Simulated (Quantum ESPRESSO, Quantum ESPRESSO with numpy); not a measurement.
# Carriers in Zn3CdTe4 (ordered alloy, x = 0.75, cubic ordering, run in its primitive cell, cell built by hand), part 7 of 7

Aim: where do the bands of Zn3CdTe4 (ordered alloy, x = 0.75, cubic ordering, run in its primitive cell, cell built by hand) have their extrema, how heavy are electrons and holes, and what Seebeck coefficient follows?

Quantum ESPRESSO 7.5; DFT PBEsol, scalar-relativistic, plane waves, GBRV ultrasoft pseudopotentials.

So far. Step 6 (Bands along a path): The path shows a direct gap of 1.02 eV (valence top at Γ, conduction bottom at Γ). Step 7 (Curvature at the band edges): The refined gap is 1.021 eV, within a few meV of the value on the ground-state mesh. The valence top is threefold here, which spin–orbit coupling would split.

The structure was built from a prototype and need not be the compound's stable phase.

### 8. Transport from the interpolated bands (continued)

Rigid bands, constant relaxation time; rows that the mesh does not resolve are left out; x, y and z agree. Transport, by row, the first 40 of 41 rows:

```csv
T (K),"doping (cm^-3, + holes)",mu - E_VBM (eV),S x (uV/K),sigma/tau x (1/(Ω m s)),kappa_e/tau x (W/(m K s)),S² sigma/tau x (W/(m K² s)),"R_H, B along z (cm³/C)",Lorenz number (1e-8 V²/K²),conductivity mass (m_e),minority/majority carriers,mean S with tau ~ 1/DOS (uV/K)
300,-1.00e21,1.949,-30.2,9.14e19,6.64e14,8.35e10,-0.00549,2.42,0.308,7.10e-35,-6.3
300,-3.00e20,1.768,-52.3,3.17e19,2.57e14,8.68e10,-0.0196,2.7,0.266,2.60e-31,22.7
300,-1.00e20,1.579,-19.4,1.45e19,1.02e14,5.43e9,-0.0573,2.34,0.195,1.20e-27,7.2
300,1.00e17,0.1544,754.1,4.87e15,2.61e10,2.77e9,75.6,1.79,0.579,2.10e-14,690.1
300,1.00e18,0.0947,555.8,4.87e16,2.61e11,1.50e10,7.55,1.79,0.579,2.00e-16,492.4
300,3.00e18,0.0659,461.6,1.46e17,7.83e11,3.11e10,2.51,1.79,0.579,2.20e-17,399.3
300,1.00e19,0.0336,359.1,4.86e17,2.61e12,6.26e10,0.747,1.79,0.58,1.90e-18,300.7
300,3.00e19,0.0019,267.3,1.45e18,7.84e12,1.04e11,0.244,1.8,0.582,1.90e-19,218.3
300,1.00e20,-0.0407,169.9,4.84e18,2.75e13,1.40e11,0.0702,1.89,0.582,1.10e-20,136.1
300,3.00e20,-0.1029,94.8,1.43e19,9.72e13,1.29e11,0.0224,2.26,0.59,3.30e-22,56.2
300,1.00e21,-0.2187,63,4.58e19,3.33e14,1.82e11,0.00635,2.42,0.616,1.10e-24,35.4
600,-1.00e21,1.938,-61,8.94e19,1.23e15,3.33e11,-0.00545,2.29,0.315,6.80e-18,-10.7
600,-3.00e20,1.743,-85.2,3.19e19,5.45e14,2.32e11,-0.0194,2.85,0.265,9.90e-16,45.6
600,-1.00e20,1.556,-54.7,1.39e19,2.45e14,4.15e10,-0.0606,2.94,0.203,1.10e-13,16.8
600,-3.00e19,1.314,-68.3,5.80e18,7.96e13,2.71e10,-0.208,2.29,0.146,4.00e-11,-21.6
600,-3.00e18,1.057,-199.5,7.42e17,8.50e12,2.95e10,-2.1,1.91,0.114,5.70e-8,-134.6
600,-1.00e18,0.9861,-286.5,2.54e17,2.81e12,2.09e10,-6.29,1.84,0.111,6.80e-7,-220.9
600,-1.00e17,0.8604,-481.2,2.58e16,2.80e11,5.96e9,-62.9,1.81,0.109,7.70e-5,-415.6
600,1.00e17,0.3706,846.6,4.77e15,6.33e10,3.42e9,68.5,2.21,0.591,7.80e-5,729
600,1.00e18,0.2514,649.2,4.77e16,5.78e11,2.01e10,6.87,2.02,0.591,7.80e-7,589.2
600,3.00e18,0.1944,554.6,1.43e17,1.73e12,4.40e10,2.29,2.02,0.591,8.60e-8,495.3
600,1.00e19,0.1313,451.3,4.77e17,5.79e12,9.71e10,0.685,2.03,0.591,7.60e-9,392.3
600,3.00e19,0.0721,357.9,1.43e18,1.75e13,1.83e11,0.227,2.04,0.592,8.10e-10,299.7
600,1.00e20,0.0015,258.4,4.75e18,5.98e13,3.17e11,0.0673,2.1,0.593,6.20e-11,201.6
600,3.00e20,-0.0782,176.9,1.41e19,1.88e14,4.42e11,0.0219,2.22,0.599,4.40e-12,120.3
600,1.00e21,-0.2062,110,4.68e19,6.20e14,5.66e11,0.00627,2.21,0.602,1.10e-13,74
900,-3.00e20,1.708,-115.4,3.13e19,8.27e14,4.17e11,-0.0196,2.93,0.27,2.30e-10,48.1
900,-1.00e20,1.516,-96.2,1.35e19,4.05e14,1.25e11,-0.0623,3.34,0.209,8.40e-9,11.6
900,-3.00e19,1.289,-108.5,5.47e18,1.25e14,6.44e10,-0.212,2.54,0.155,5.20e-7,-37.7
900,-1.00e19,1.131,-167,2.11e18,4.12e13,5.89e10,-0.64,2.16,0.133,1.20e-5,-93.6
900,-3.00e18,1.005,-255.1,6.78e17,1.23e13,4.41e10,-2.13,2.01,0.125,2.00e-4,-180.6
900,-1.00e18,0.9095,-344.1,2.31e17,4.28e12,2.74e10,-6.37,2.06,0.122,0.0021,-270.1
900,-1.00e17,0.7393,-477.4,2.85e16,2.42e12,6.50e9,-50.2,9.43,-,0.16,-451.1
900,1.00e17,0.596,201.8,1.00e16,5.71e12,4.08e8,-47.9,63.3,-,0.16,-584.8
900,1.00e18,0.4305,693,4.80e16,2.01e12,2.30e10,6.05,4.67,0.589,0.0022,37.7
900,3.00e18,0.3453,613.8,1.42e17,2.94e12,5.36e10,2.16,2.3,0.595,2.50e-4,446.2
900,1.00e19,0.2513,512.1,4.73e17,8.61e12,1.24e11,0.653,2.02,0.595,2.20e-5,439.9
900,3.00e19,0.1642,418.3,1.42e18,2.55e13,2.48e11,0.217,2,0.596,2.40e-6,355.5
900,1.00e20,0.0645,317.3,4.72e18,8.54e13,4.76e11,0.0648,2.01,0.596,2.00e-7,256.7
900,3.00e20,-0.0383,229.9,1.41e19,2.57e14,7.47e11,0.0213,2.02,0.598,1.80e-8,173
```

Mean of the diagonal. Table of Seebeck coefficient by p-type doping:

```csv
p-type doping (cm^-3),300 K (μV/K),600 K (μV/K),900 K (μV/K)
1.0e17,754,847,202
1.0e18,556,649,693
3.0e18,462,555,614
1.0e19,359,451,512
3.0e19,267,358,418
1.0e20,170,258,317
3.0e20,94.8,177,230
1.0e21,63,110,145
```

The density of states has structure finer than the step of the table below, so its rows give means over 0.1 eV, whole bins alone (the curve runs from -1.5 to 2.52 eV). Peaks (eV: height): -1.48: 8.17, -1.08: 7.46, -0.76: 10.1.

The density of states by energy, zero at the valence-band maximum; means over each step:

```csv
energy (eV),density of states (states/eV/cell)
-1.4,7.19
-1.3,5.58
-1.2,5.44
-1.1,6.46
-1.0,6.35
-0.9,5.42
-0.8,7.60
-0.7,4.75
-0.6,3.33
-0.5,2.71
-0.4,2.42
-0.3,2.36
-0.2,1.81
-0.1,0.930
0.0,0.218
0.1,0
0.2,0
0.3,0
0.4,0
0.5,0
0.6,0
0.7,0
0.8,0
0.9,0
1.0,0.00210
1.1,0.0133
1.2,0.0266
1.3,0.0376
1.4,0.0563
1.5,0.0684
1.6,0.102
1.7,0.269
1.8,0.717
1.9,1.03
2.0,1.49
2.1,1.85
2.2,2.30
2.3,2.99
2.4,4.17
```

The hot, lightly doped rows show conduction by both carriers. Its onset is set by the gap, which a semilocal level does not get right.

Settings: bands on 8×8×8 points, 274 star functions (5 a point), sums on 55×55×55; no shift of the gap.

The thermal density-of-states mass of electrons, 0.095 mₑ, differs from 0.077 mₑ from the curvature and the valley count: the sum on the mesh is rough for so light a band.

### 9. Outcome

```yaml
gap: 1.021 eV, direct
valence_band_maximum: Γ
conduction_band_minimum: Γ
electron_masses_m: 0.0773, 0.0773, 0.0773
hole_masses_along_100_from_the_top_branch_down_m: 0.495, 0.495, 0.0767
hole_masses_along_111_from_the_top_branch_down_m: 1.12, 1.12, 0.0654
seebeck_coefficient_at_300_k_p_type_1e19_cm_minus3_x_y_z: 359, 359, 359 µV/K
```

**Reading.** Zn3CdTe4 (ordered alloy, x = 0.75, cubic ordering, run in its primitive cell, cell built by hand) has a direct gap of 1.02 eV at this level, from Γ to Γ, with conductivity masses of 0.077 mₑ (from the curvature) for electrons and 0.58 mₑ (thermal average) for holes. The conduction valley is nearly isotropic. It turns non-parabolic quickly (1.1 per eV), so the mass rises with filling. The valence top is 3-fold degenerate, so holes have several branches whose masses depend on direction. Spin–orbit coupling, left out here, would split a branch off, which lowers the hole density of states and the p-type Seebeck coefficient. At 1e20 cm⁻³ and 300 K the power factor over τ is larger for holes, by a factor of 26; equal relaxation times are assumed, which favours heavy bands. At low doping and high temperature, carriers excited across this gap cut the Seebeck coefficient and raise the Lorenz number. In a two-band k·p picture mₑ/m* = 1 + E_P/E_g, which gives a Kane energy of 12 eV: the mass scales with the gap, so a level that opens the gap makes the electrons heavier. Between 1e17 and 1e18 cm⁻³ the Seebeck coefficient of holes falls by 198 µV/K, the (k/e) ln 10 = 198 µV/K a decade of a non-degenerate gas. The Lorenz number goes from 1.79 there (1.86 for one parabolic band at constant τ) to 2.42 at 1e21 cm⁻³, near the degenerate limit of 2.44, in 1e-8 V²/K². Semilocal functionals usually give gaps that are too small, and light masses that are too light along with them. Spin–orbit coupling is left out, which can shift and split bands of the heavier elements. One small ordered cell stands for the alloy; a random alloy has other splittings and another bowing.

Wall times in the study that this comes from, which may hold more runs than are used here (Quantum ESPRESSO's pw.x, PBEsol, Zn3CdTe4, 8 atoms, cutoff 45 Ry), all on 4 MPI ranks of Arm Neoverse V1, shared host:

| run | k-mesh | dense mesh | runs | wall time |
| --- | --- | --- | --- | --- |
| SCF | 4×4×4 | – | 2 | 50 s each |
| cell relaxation | 4×4×4 | – | 1 | 7 min |
| states at fixed density | 8×8×8 | 8×8×8 | 1 | 100 s |
| bands at fixed density | – | – | 2 | 2.4 to 8.3 min each |

Each time is that of one step. Some steps read the files of earlier runs, which need not all be listed here.

[Launcher and loader lines and one remark on files are left out of these logs.]

[Logs are printed without paths, hosts, clocks, repeated set-up lines and the standing remarks that a program may print on its own settings, such as how far it seeks lower states.]

[Hosts, paths, dates, database ids (printed as entryN), source tags and the programs' standing remarks are cut or masked in the printed files.]
